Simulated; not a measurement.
# Simulated STM of Cu(110)-(2x1)-Sn surface alloy

What would an STM show on Cu(110)-(2x1)-Sn surface alloy at several biases?

Calculated with an electronic-structure code; plane-wave DFT, LDA, built-in PAW, in the first sound run; inputs show where later runs differ.

**1. Starting point**

The cell holds 10 atoms: 9 Cu and 1 Sn. Cell: a = 3.610 Å, b = 5.105 Å, c = 22.517 Å, α = 90.0°, β = 90.0°, γ = 90.0°. Vacuum lies along c.

**2. Relaxing the slab**

The structure is relaxed first, because levels and dipoles at a surface follow the positions of the outer atoms.

Contents of input.yaml:

```yaml
crystal:
  lattice:
    - [3.61, 0.0, 0.0]
    - [0.0, 5.1053109602, 0.0]
    - [0.0, 0.0, 22.5173109602]
  atoms:
    - { symbol: Cu, position: [0.0, 0.0, 0.3774873481] }
    - { symbol: Cu, position: [0.0, 0.5, 0.3774873481] }
    - { symbol: Cu, position: [0.5, 0.25, 0.4341694156] }
    - { symbol: Cu, position: [0.5, 0.75, 0.4341694156] }
    - { symbol: Cu, position: [0.0, 0.0, 0.4908514831] }
    - { symbol: Cu, position: [0.0, 0.5, 0.4908514831] }
    - { symbol: Cu, position: [0.5, 0.25, 0.5475335506] }
    - { symbol: Cu, position: [0.5, 0.75, 0.5475335506] }
    - { symbol: Cu, position: [0.0, 0.0, 0.6042156181] }
    - { symbol: Sn, position: [0.0, 0.5, 0.6225126519] }
kpoints:
  mp_grid: { grid: [8, 6, 1] }
hamiltonian:
  xc: lda
scf:
  occupations: { method: fermi_dirac, width: 0.1 }
  convergence: { dr2_threshold: 1.0e-08 }
efield:
  axis: 3
  dipole_correction: true
  ramp_position: 0.97
  ramp_width: 0.06
relax:
  f_tol: 0.015
  max_steps: 90
  constraints: [{ sites: [0, 1, 2, 3] }]
output:
  write_potential: true
  write_density: true
  volumetric_format: npy
```

The run is started by

```bash
$ dft run input.yaml --threads 4 --pin off --max-ram 6144MiB --backend cpu --events-out ev --progress --plain --runs-dir out
```

Numbers of over 12 decimals in the logs are rounded to 6 here.

The program printed:

```text
Engine: dft, aarch64-unknown-linux-gnu
Pseudopotentials: kind: paw
Pseudopotential: Cu, paw, valence charge 19, recommended cutoff 420 eV (normal), Cu.paw
Pseudopotential: Sn, paw, valence charge 14, recommended cutoff 420 eV (normal), Sn.paw
Functional definition: SPW92
  exchange = slater_x
  correlation = pw_c
Crystal: 10 atoms, lattice volume = 414.998 Å³
Basis set: ecut = 420 eV, 8079 PW (Γ)
Bands: 111, of which v1, the nominal top of the filled ones, is band 93 counted from 1 (92 counted from 0)
Symmetry: 4 space group operations
Space group: Pmm2 (ITA 25), of the structure as read, at distance tolerance 7.5e-5 Å
k-points: 20 of 48
Non-local potential: Cu, projectors of the file, l = 0: 3, l = 1: 2, l = 2: 3, l = 3: 1
Non-local potential: Sn, projectors of the file, l = 0: 2, l = 1: 2, l = 2: 2, l = 3: 2
PAW form: soft (Blöchl's): semilocal exchange-correlation on the pseudo side does not see the compensation charge
PAW frozen core: Cu, regenerated for the run's functional, and the local potential with it (the file was generated under x = pbe(κ = 0.804, μ = 0.219515), c = pbe(β = 0.066725))
PAW frozen core: Sn, regenerated for the run's functional, and the local potential with it (the file was generated under x = pbe(κ = 0.804, μ = 0.219515), c = pbe(β = 0.066725))
PAW one-centre angular grid: Cu, 590 points (default); XC on 64 Gauss nodes
PAW one-centre angular grid: Sn, 590 points (default); XC on 64 Gauss nodes
Initial density: superposition of atomic densities (neutral atoms: chi_scale 0, normalization atom), corrected by the library's trained network
Initial wavefunctions: pseudopotential atomic-orbital guess
Functional: x = slater, c = lda
SCF iter   1: F=—  HF=-64877.097566 eV  |F-HF|=—  |Δ(HF+E_count)|=         —  Δρ=1.18e-2  dr2=3.32e-1  ethr=1.77e-3  p=-0.010 e·Å  D=-4.47e-3 V/Å  ΔV_dip=0.10 eV  dr2_dipole=7.03e-3  V_vac-E_F(+/−)=4.72/4.62 eV  ⟨swp⟩=9.0  Hψ=10185  notcnv=0  defer=62
efield: sawtooth ramp at fractional position 0.9700 (set: `efield.ramp_position`, or a place that a band, a saddle search or an elastic batch's reference lends), width 0.0600; the density the first Hamiltonian is built on has a dipole p = -0.010 e·Å; the dipole correction subtracts the counter field D = -4.47e-3 V/Å, which shifts the + side's vacuum level by +0.10 eV against the − side's; the planar-averaged density in the ramp window peaks in size at 6.9e-6 e/Å³
preconditioner: auto → LDOS  [metal: Δε(μ)=0.068 eV  Ē_g=9.177 eV  σ=0.100 eV  W_gap=0.16  n_scr=96 (ndim 8)  ℏωp=19.4 eV  f_vac=0.633  D(μ)=3.72/eV (n_scr^D=14)  β→1.0]
SCF iter   2: F=—  HF=-64877.578546 eV  |F-HF|=—  |Δ(HF+E_count)|=   4.81e-1  Δρ=3.02e-2  dr2=2.05e0  ethr=1.80e-4  p=0.015 e·Å  D=6.55e-3 V/Å  ΔV_dip=-0.15 eV  dr2_dipole=2.42e-4  V_vac-E_F(+/−)=4.77/4.92 eV  ⟨swp⟩=3.0  Hψ=5574  notcnv=0  defer=166  recentre
SCF iter   3: F=—  HF=-64877.040620 eV  |F-HF|=—  |Δ(HF+E_count)|=   5.38e-1  Δρ=3.89e-3  dr2=3.22e-2  ethr=1.80e-4  p=0.004 e·Å  D=1.77e-3 V/Å  ΔV_dip=-0.04 eV  dr2_dipole=1.00e-4  V_vac-E_F(+/−)=4.72/4.76 eV  ⟨swp⟩=2.6  Hψ=4467  notcnv=0  defer=166
SCF iter   4: F=—  HF=-64877.033503 eV  |F-HF|=—  |Δ(HF+E_count)|=   7.12e-3  Δρ=7.34e-4  dr2=1.64e-3  ethr=1.74e-5  p=0.009 e·Å  D=4.05e-3 V/Å  ΔV_dip=-0.09 eV  dr2_dipole=4.26e-5  V_vac-E_F(+/−)=4.70/4.79 eV  ⟨swp⟩=2.3  Hψ=3457  notcnv=0  defer=163
SCF iter   5: F=—  HF=-64877.033419 eV  |F-HF|=—  |Δ(HF+E_count)|=   8.41e-5  Δρ=5.10e-4  dr2=8.54e-4  ethr=8.87e-7  p=0.011 e·Å  D=4.95e-3 V/Å  ΔV_dip=-0.11 eV  dr2_dipole=5.61e-6  V_vac-E_F(+/−)=4.69/4.80 eV  ⟨swp⟩=2.5  Hψ=4226  notcnv=0  defer=163
SCF iter   6: F=—  HF=-64877.033314 eV  |F-HF|=—  |Δ(HF+E_count)|=   1.06e-4  Δρ=1.28e-4  dr2=9.77e-5  ethr=4.61e-7  p=0.012 e·Å  D=5.37e-3 V/Å  ΔV_dip=-0.12 eV  dr2_dipole=2.80e-7  V_vac-E_F(+/−)=4.69/4.81 eV  ⟨swp⟩=2.0  Hψ=2958  notcnv=0  defer=163
SCF iter   7: F=—  HF=-64877.033326 eV  |F-HF|=—  |Δ(HF+E_count)|=   1.23e-5  Δρ=1.07e-4  dr2=3.61e-5  ethr=5.28e-8  p=0.013 e·Å  D=5.64e-3 V/Å  ΔV_dip=-0.13 eV  dr2_dipole=3.02e-8  V_vac-E_F(+/−)=4.69/4.82 eV  ⟨swp⟩=2.1  Hψ=3200  notcnv=0  defer=163
SCF iter   8: F=—  HF=-64877.033345 eV  |F-HF|=—  |Δ(HF+E_count)|=   1.94e-5  Δρ=2.63e-5  dr2=2.63e-6  ethr=1.95e-8  p=0.013 e·Å  D=5.76e-3 V/Å  ΔV_dip=-0.13 eV  dr2_dipole=4.01e-7  V_vac-E_F(+/−)=4.69/4.82 eV  ⟨swp⟩=2.0  Hψ=3004  notcnv=0  defer=163
SCF iter   9: F=—  HF=-64877.033146 eV  |F-HF|=—  |Δ(HF+E_count)|=   1.99e-4  Δρ=2.27e-5  dr2=1.63e-6  ethr=1.42e-9  p=0.013 e·Å  D=5.85e-3 V/Å  ΔV_dip=-0.13 eV  dr2_dipole=7.31e-8  V_vac-E_F(+/−)=4.69/4.82 eV  ⟨swp⟩=2.2  Hψ=3755  notcnv=0  defer=163
SCF iter  10: F=—  HF=-64877.033146 eV  |F-HF|=—  |Δ(HF+E_count)|=   1.74e-7  Δρ=1.14e-5  dr2=4.82e-7  ethr=8.82e-10  p=0.013 e·Å  D=5.88e-3 V/Å  ΔV_dip=-0.13 eV  dr2_dipole=9.97e-8  V_vac-E_F(+/−)=4.69/4.82 eV  ⟨swp⟩=2.0  Hψ=3237  notcnv=0  defer=163
SCF iter  11: F=—  HF=-64877.033146 eV  |F-HF|=—  |Δ(HF+E_count)|=   1.17e-7  Δρ=3.76e-6  dr2=8.59e-8  ethr=2.60e-10  p=0.014 e·Å  D=5.91e-3 V/Å  ΔV_dip=-0.13 eV  dr2_dipole=2.91e-8  V_vac-E_F(+/−)=4.69/4.82 eV  ⟨swp⟩=2.0  Hψ=2932  notcnv=0  defer=163
SCF iter  12: F=-64877.033146 eV  HF=-64877.033146 eV  |F-HF|=5.30e-9  |Δ(HF+E_count)|=   5.88e-8  Δρ=1.55e-6  dr2=8.81e-9  ethr=5.41e-12  p=0.014 e·Å  D=5.93e-3 V/Å  ΔV_dip=-0.13 eV  dr2_dipole=1.55e-9  V_vac-E_F(+/−)=4.69/4.82 eV  ⟨swp⟩=7.7  Hψ=15136  notcnv=0
SCF 1 converged in 12 iterations: F = -64877.033146 eV  dr2 = 8.81e-9
  greatest PAW one-centre occupation: 1.000 electrons in one spin orbital (limit 2), on the Cu atom at site 1 (counted from 0), in its partial waves of l = 0
relax step   1: F+E_penalty+E_count = -64877.03314645 eV  Δ(F+E_penalty+E_count) = +0.000e0 eV  max|allowed force component| = 6.329e-1 eV/Å  Δτ_max = 0.0000 Å  (12 SCF iters, accepted)
Initial density: handed on by an earlier stage of this run
Initial wavefunctions: those handed on with the density
iter 1 solved again at ethr=7.99e-5 eV; its pass at ethr=3.10e-3 eV (dr2=1.48e-1 eV) is discarded
SCF iter   1: F=—  HF=-64877.213366 eV  |F-HF|=—  |Δ(HF+E_count)|=         —  Δρ=8.04e-3  dr2=1.48e-1  ethr=7.99e-5  p=0.014 e·Å  D=5.92e-3 V/Å  ΔV_dip=-0.13 eV  dr2_dipole=1.89e-3  V_vac-E_F(+/−)=4.66/4.79 eV  ⟨swp⟩=1.9  Hψ=9216  notcnv=0  defer=133
[...]
SCF iter  13: F=-64877.208230 eV  HF=-64877.208230 eV  |F-HF|=9.68e-10  |Δ(HF+E_count)|=   2.24e-8  Δρ=1.05e-6  dr2=4.06e-9  ethr=5.41e-12  p=0.008 e·Å  D=3.52e-3 V/Å  ΔV_dip=-0.08 eV  dr2_dipole=3.70e-10  V_vac-E_F(+/−)=4.67/4.75 eV  ⟨swp⟩=8.8  Hψ=13471  notcnv=0
SCF 3 converged in 13 iterations: F = -64877.208230 eV  dr2 = 4.06e-9
relax step   3: F+E_penalty+E_count = -64877.20823025 eV  Δ(F+E_penalty+E_count) = -4.718e-2 eV  max|allowed force component| = 9.416e-2 eV/Å  Δτ_max = 0.1302 Å  (13 SCF iters, accepted)
SCF iter   1: F=—  HF=-64877.213504 eV  |F-HF|=—  |Δ(HF+E_count)|=         —  Δρ=1.52e-3  dr2=4.77e-3  ethr=4.56e-5  p=0.008 e·Å  D=3.52e-3 V/Å  ΔV_dip=-0.08 eV  dr2_dipole=7.92e-6  V_vac-E_F(+/−)=4.67/4.75 eV  ⟨swp⟩=3.9  Hψ=4502  notcnv=0  defer=157
efield: sawtooth ramp at fractional position 0.9700 (set: `efield.ramp_position`, or a place that a band, a saddle search or an elastic batch's reference lends), width 0.0600; the density the first Hamiltonian is built on has a dipole p = 0.008 e·Å; the dipole correction subtracts the counter field D = 3.52e-3 V/Å, which shifts the + side's vacuum level by -0.08 eV against the − side's; the planar-averaged density in the ramp window peaks in size at 1.2e-5 e/Å³
preconditioner: auto → LDOS  [metal: Δε(μ)=0.057 eV  Ē_g=9.488 eV  σ=0.100 eV  W_gap=0.14  n_scr=96 (ndim 8)  ℏωp=19.4 eV  f_vac=0.644  D(μ)=3.64/eV (n_scr^D=10)  β→1.0]
SCF iter   2: F=—  HF=-64877.212266 eV  |F-HF|=—  |Δ(HF+E_count)|=   1.24e-3  Δρ=1.25e-3  dr2=4.34e-3  ethr=2.58e-6  p=0.007 e·Å  D=2.99e-3 V/Å  ΔV_dip=-0.07 eV  dr2_dipole=6.46e-6  V_vac-E_F(+/−)=4.68/4.75 eV  ⟨swp⟩=2.6  Hψ=4508  notcnv=0  defer=159
SCF iter   3: F=—  HF=-64877.211929 eV  |F-HF|=—  |Δ(HF+E_count)|=   3.37e-4  Δρ=1.19e-3  dr2=3.58e-3  ethr=2.35e-6  p=0.008 e·Å  D=3.59e-3 V/Å  ΔV_dip=-0.08 eV  dr2_dipole=1.12e-5  V_vac-E_F(+/−)=4.67/4.75 eV  ⟨swp⟩=2.0  Hψ=3881  notcnv=0  defer=159
SCF iter   4: F=—  HF=-64877.211349 eV  |F-HF|=—  |Δ(HF+E_count)|=   5.80e-4  Δρ=4.47e-4  dr2=5.11e-4  ethr=1.93e-6  p=0.008 e·Å  D=3.61e-3 V/Å  ΔV_dip=-0.08 eV  dr2_dipole=1.94e-7  V_vac-E_F(+/−)=4.67/4.75 eV  ⟨swp⟩=2.0  Hψ=2819  notcnv=0  defer=159
SCF iter   5: F=—  HF=-64877.211251 eV  |F-HF|=—  |Δ(HF+E_count)|=   9.77e-5  Δρ=1.62e-4  dr2=6.32e-5  ethr=2.76e-7  p=0.008 e·Å  D=3.55e-3 V/Å  ΔV_dip=-0.08 eV  dr2_dipole=1.66e-8  V_vac-E_F(+/−)=4.67/4.75 eV  ⟨swp⟩=2.0  Hψ=3564  notcnv=0  defer=159
SCF iter   6: F=—  HF=-64877.211258 eV  |F-HF|=—  |Δ(HF+E_count)|=   7.01e-6  Δρ=2.93e-5  dr2=2.46e-6  ethr=3.42e-8  p=0.008 e·Å  D=3.53e-3 V/Å  ΔV_dip=-0.08 eV  dr2_dipole=2.66e-8  V_vac-E_F(+/−)=4.67/4.75 eV  ⟨swp⟩=2.0  Hψ=3079  notcnv=0  defer=159
SCF iter   7: F=—  HF=-64877.211078 eV  |F-HF|=—  |Δ(HF+E_count)|=   1.80e-4  Δρ=1.28e-5  dr2=4.96e-7  ethr=1.33e-9  p=0.008 e·Å  D=3.54e-3 V/Å  ΔV_dip=-0.08 eV  dr2_dipole=2.55e-8  V_vac-E_F(+/−)=4.67/4.75 eV  ⟨swp⟩=3.0  Hψ=4199  notcnv=0  defer=159
SCF iter   8: F=—  HF=-64877.211078 eV  |F-HF|=—  |Δ(HF+E_count)|=   5.20e-7  Δρ=1.13e-5  dr2=3.92e-7  ethr=2.68e-10  p=0.008 e·Å  D=3.55e-3 V/Å  ΔV_dip=-0.08 eV  dr2_dipole=1.29e-8  V_vac-E_F(+/−)=4.67/4.75 eV  ⟨swp⟩=2.0  Hψ=2974  notcnv=0  defer=159
SCF iter   9: F=—  HF=-64877.211078 eV  |F-HF|=—  |Δ(HF+E_count)|=   2.00e-8  Δρ=3.22e-6  dr2=4.32e-8  ethr=2.12e-10  p=0.008 e·Å  D=3.55e-3 V/Å  ΔV_dip=-0.08 eV  dr2_dipole=1.55e-9  V_vac-E_F(+/−)=4.67/4.75 eV  ⟨swp⟩=2.0  Hψ=2592  notcnv=0  defer=159
SCF iter  10: F=-64877.211078 eV  HF=-64877.211078 eV  |F-HF|=2.35e-8  |Δ(HF+E_count)|=   9.96e-9  Δρ=1.12e-6  dr2=4.58e-9  ethr=5.41e-12  p=0.008 e·Å  D=3.55e-3 V/Å  ΔV_dip=-0.08 eV  dr2_dipole=2.60e-10  V_vac-E_F(+/−)=4.67/4.75 eV  ⟨swp⟩=7.9  Hψ=15720  notcnv=0
SCF 4 converged in 10 iterations: F = -64877.211078 eV  dr2 = 4.58e-9
relax step   4: F+E_penalty+E_count = -64877.21107837 eV  Δ(F+E_penalty+E_count) = -2.848e-3 eV  max|allowed force component| = 1.395e-2 eV/Å  Δτ_max = 0.0272 Å  (10 SCF iters, accepted)
NSCF: frozen V_eff on 20 k-points
the search or the solves at the SCF's close seem to have found levels that the self-consistency loop had missed (the run counts 1). By its estimate they hold under 1e-12 electrons; where the run keeps them, the occupations were computed again with them
WARN: The output density's exchange-correlation potential varies sharply where the density is thin. Do not read a vacuum level from v_tot or v_xc, or from such a field of the output density. On a cell that repeats whose density bears no net charge and no dipole along the vacuum's axis use v_es (v_loc + v_h of the components); under efield.dipole_correction with no amplitude use v_es + v_field, which holds any externa [...]
SCF converged after 10 iterations
Free energy (F): -64877.211078 eV
Harris-Foulkes:  -64877.211078 eV  (|F-HF|=2.35e-8)
Internal energy: -64877.090503 eV  (E = F + TS)
E sigma→0 (E₀):  -64877.150790 eV
Entropy (-TS):   -0.120576 eV (-12.058 meV/atom)
Fermi energy:    1.694021 eV
Dipole field:    D = 0.003539 V/Å  (p = 0.008117 e·Å, saw-weighted, corrected)
Work function:   Φ+ = 4.6682 eV   Φ− = 4.7479 eV
Levels:          The Fermi level and band energies are counted from a zero that moves with the ramp; work functions are not
--- Per-component energies (eV) ---
  E_band       = -5982.102786
  E_kinetic    = 2894.255803
  E_local      = -373278.089942  (includes V_loc(G=0)·N_el)
  E_nonlocal   = 3531.792995
  E_hartree    = 183223.596905
  E_xc         = -1176.845673
  E_vxc        = -1133.312921  (∫ρ·V_xc dr)
  E_paw        = -18345.291186  (= ΣΔE_a)
  E_vpaw       = -4444.165263  (= ΣTr[D̂ρ^β])
  E_aug_tail   = 0.001874  (compensation charges beyond the density's cutoff)
  E_efield     = 0.000014  (sawtooth field / dipole correction)
  E_vefield    = 0.221073  (∫n·V_field dr)
  E_ewald      = 138269.016867
  E_core_change = 4.471839  (= ΣΔE_core)
  E_smearing   = -0.120576  (= −TS)
  E_closure    = 0.000000  (closes the sum)
  Σ components = -64877.211078   (vs F -64877.211078, Δ=0.00e0)
--- Forces (eV/Å), atoms counted from 1 ---
  atom   1  Cu     0.00000000     0.00000000     0.64789357
  atom   2  Cu     0.00000000     0.00000000     0.79381601
  atom   3  Cu     0.00000000    -0.02364230    -0.71835097
  atom   4  Cu     0.00000000     0.02364230    -0.71835097
  atom   5  Cu     0.00000000     0.00000000     0.00643249
  atom   6  Cu     0.00000000     0.00000000     0.00683467
  atom   7  Cu     0.00000000     0.01339687    -0.00762918
  atom   8  Cu     0.00000000    -0.01339687    -0.00762918
  atom   9  Cu     0.00000000     0.00000000     0.01102642
  atom  10  Sn     0.00000000     0.00000000    -0.01394517
  max |Σ_I F_I| component: 9.77e-5 eV/Å
--- Band table (eV; the first three rows and the last of 20) ---
  k-point 0: bands = [... 89 lower, 0.7822, 0.8360, 1.3393, 1.7214, 2.0198, 3.1604, 3.3904, 3.7342, ... 14 higher]
  k-point 1: bands = [... 89 lower, 0.1637, 0.6424, 1.4182, 1.8531, 2.6320, 3.7156, 3.7163, 3.9104, ... 14 higher]
  k-point 2: bands = [... 89 lower, 0.1306, 0.1558, 1.0139, 1.8765, 3.5168, 4.5307, 4.5878, 4.7944, ... 14 higher]
  k-point 19: bands = [... 89 lower, 0.3360, 0.7368, 1.1602, 1.3171, 1.6282, 2.0593, 2.9907, 3.2485, ... 14 higher]
--- Relaxed structure (4 steps of the walk, 4 accepted, 0 SCFs on fresh bases) ---
  F+E_penalty+E_count = -64877.21107837 eV   max|allowed force component| = 1.395e-2 eV/Å
  atoms:
    - { symbol: Cu, position: [0.0, 0.0, 0.377487] }
    - { symbol: Cu, position: [0.0, 0.5, 0.377487] }
    - { symbol: Cu, position: [0.5, 0.25, 0.4341694156] }
    - { symbol: Cu, position: [0.5, 0.750000, 0.4341694156] }
    - { symbol: Cu, position: [0.0, 0.0, 0.485201] }
    - { symbol: Cu, position: [0.0, 0.5, 0.486943] }
    - { symbol: Cu, position: [0.5, 0.246145, 0.542183] }
    - { symbol: Cu, position: [0.5, 0.753855, 0.542183] }
    - { symbol: Cu, position: [0.0, 0.0, 0.592189] }
    - { symbol: Sn, position: [0.0, 0.5, 0.611303] }
```

It took 2.2 min on 4 threads of Arm Neoverse V1, shared host; peak memory 1.5 GiB.

Relaxation path:

| step | energy less that of the first step (eV) | largest force component (eV/Å) |
| --- | --- | --- |
| 1 | 0.0000 | 0.6329 |
| 2 | -0.1279 | 0.3835 |
| 3 | -0.1751 | 0.0942 |
| 4 | -0.1779 | 0.0139 |

The run keeps the 4 symmetry operations that it works with, so distortions that break them were not tested.

The atoms that moved most (Å):

| atom | dx | dy | dz | length |
| --- | --- | --- | --- | --- |
| Cu9 | 0.000 | 0.000 | -0.271 | 0.271 |
| Sn10 | 0.000 | 0.000 | -0.252 | 0.252 |
| Cu5 | 0.000 | 0.000 | -0.127 | 0.127 |
| Cu7 | 0.000 | -0.020 | -0.120 | 0.122 |
| Cu8 | 0.000 | 0.020 | -0.120 | 0.122 |
| Cu6 | 0.000 | 0.000 | -0.088 | 0.088 |

This step gave:

| Property | Result |
| --- | --- |
| energy at zero smearing | -64877.1508 eV |
| work function, upper face | 4.668 eV |
| work function, lower face | 4.748 eV |
| dipole along the normal | 0.008117 e·Å |
| step between the vacuum levels | -0.07970 eV |

The relaxation took 4 steps and lowered the energy by 0.18 eV; the largest force on the free atoms ends at 0.014 eV/Å.

The work function of the upper face is 4.67 eV.

[end of part 1 of 4]

[Logs are printed without paths, hosts, clocks, repeated set-up lines and the standing remarks that a program may print on its own settings, such as how far it seeks lower states.]

[Hosts, paths, dates, database ids (printed as entryN), source tags and the programs' standing remarks are cut or masked in the printed files.]
